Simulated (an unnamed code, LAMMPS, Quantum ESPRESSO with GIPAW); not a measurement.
# From local structure to NMR parameters in Si5K10O15

The model is a silicate glass of 30 atoms, Si5K10O15, relaxed by DFT.

```
Si K O
1.0
     8.61516   -0.22201    0.41456
    -0.22201    7.08033   -0.27541
     0.41456   -0.27541    8.71343
Si K O
5 10 15
Direct
  0.02014 0.06955 0.11932
  0.12659 0.52803 0.58693
  0.89717 0.81220 0.81774
  0.47263 0.43617 0.59157
  0.58809 0.57697 0.92429
  0.81355 0.60801 0.23302
  0.39006 0.78680 0.28714
  0.63364 0.05753 0.05675
  0.86305 0.30407 0.84236
  0.31043 0.32355 0.26477
  0.77552 0.24314 0.47029
  0.04451 0.95817 0.47103
  0.18246 0.65218 0.99056
  0.23986 0.18263 0.81430
  0.52721 0.86966 0.65833
  0.81037 0.94414 0.71595
  0.47727 0.75254 0.96446
  0.99960 0.94170 0.94208
  0.17827 0.99229 0.17693
  0.02957 0.67807 0.71959
  0.04253 0.29091 0.07368
  0.57028 0.40986 0.04173
  0.58188 0.48376 0.74209
  0.30126 0.52948 0.66326
  0.77838 0.66605 0.92289
  0.55191 0.55226 0.44843
  0.14606 0.61647 0.42127
  0.86238 0.01584 0.23148
  0.04726 0.31741 0.59613
  0.45310 0.20789 0.55856
```

Atoms are numbered through the whole cell, in this order.

```
atom  surroundings    further  mean bond (Å)  bridge angle (°)
 Si1            Q1  next 1 Si          1.668               153
 Si2            Q2  next 2 Si          1.657               148
 Si3            Q3  next 3 Si          1.648               151
 Si4            Q2  next 2 Si          1.660               139
 Si5            Q2  next 2 Si          1.658               142
  K6          K[6]          -          3.038                 -
  K7          K[4]          -          2.723                 -
  K8          K[6]          -          2.948                 -
  K9          K[8]          -          2.875                 -
 K10          K[6]          -          2.914                 -
 K11          K[6]          -          2.923                 -
 K12          K[6]          -          2.780                 -
 K13          K[6]          -          2.814                 -
 K14          K[5]          -          2.823                 -
 K15          K[6]          -          2.818                 -
```

Q: Estimate the NMR parameters of these atoms (PBE; GIPAW shieldings, PAW field gradients).

Shifts follow from reference lines fitted to measured solids with this functional and these files. 29Si: δ = (307.6 − σ) / 1.246, zero at TMS, fitted to 11 measured sites in Al2Si2O5(OH)4, Al2SiO5, BaSiO3, Li2Si2O5, LiAlSi2O6, Mg3Si4O10(OH)2, Na2Si2O5, SiO2 and SrLi2SiO4 and others, with a scatter of 1.4 ppm (standard error over the points kept). Those crystals were relaxed in atoms and cell by the unnamed code on the PAW set used for this model (soft_1). The σ that goes into the line is σ_iso plus the shape term of a spherical sample, 8.1 ppm here. The silicon line rests on four-coordinate oxides alone.

σ_iso holds no macroscopic shape term. C_Q is for 39K.

```csv
atom,σ_iso (ppm),span (ppm),δ_iso (ppm),C_Q (MHz),η_Q
Si1,390.9,116.0,-73.3,-,-
Si2,404.3,155.4,-84.1,-,-
Si3,418.7,108.5,-95.6,-,-
Si4,394.6,145.2,-76.4,-,-
Si5,400.0,153.6,-80.6,-,-
K6,1202.9,20.9,-,1.43,0.28
K7,1171.3,69.6,-,6.29,0.56
K8,1146.5,105.0,-,8.19,0.30
K9,1126.5,55.5,-,-3.24,0.67
K10,1157.4,47.7,-,-3.77,0.89
K11,1155.5,102.9,-,5.26,0.43
K12,1140.6,56.1,-,5.77,0.44
K13,1165.4,70.3,-,2.50,0.87
K14,1179.1,99.1,-,-6.40,0.19
K15,1156.3,53.0,-,2.93,0.49
```

The 39K classes overlap, and bond length explains only part of their spread (correlation with the shift (read from the shieldings) -0.27 over 10 atoms). The mean 29Si shift falls with the number of bridging anions, by 7 to 15 ppm per bridge from Q1 to Q3, the order on which Qn assignments rest, though with so few atoms angles weigh in as well. The shares of structural units belong to this one small cell, cooled at 20 K/ps, and are not those of a real glass; strain and the lack of motion tend to raise C_Q of tetrahedral and modifier sites. The response used a single k-point, (¼, ¼, ¼). In tests on three oxide cells of about 25 atoms that left errors of 1 to 3.5 ppm on Si and Al, under 1 ppm on B, Li and H and 5 to 12 ppm on O (r.m.s., against a shifted 2×2×2 mesh); other nuclei were not tested. Spans missed by up to 10 ppm on Si and Al and by tens of ppm on O, so none are given for anions.

Measured cost of this study's runs, whether or not they are used above (PBE, K2SiO3, 30 atoms), on shared hosts:

| program | run | k-mesh | cutoff | hardware | wall time |
| --- | --- | --- | --- | --- | --- |
| unnamed code | SCF and fields at the nuclei | 2×2×2 | 420 eV | 4 threads of Arm Neoverse V2 | 13 s |

Each time is that of one step. Some steps read the files of earlier runs, which need not all be listed here.

[Logs are printed without paths, hosts, clocks, repeated set-up lines and the standing remarks that a program may print on its own settings, such as how far it seeks lower states.]

[Hosts, paths, dates, database ids (printed as entryN), source tags and the programs' standing remarks are cut or masked in the printed files.]

[Where a shifted k mesh is named, it is that of the shielding runs; field gradients and relaxations by the unnamed code can have run on the unshifted mesh.]

[This study's Quantum ESPRESSO runs used a patched development version (8.0dev).]
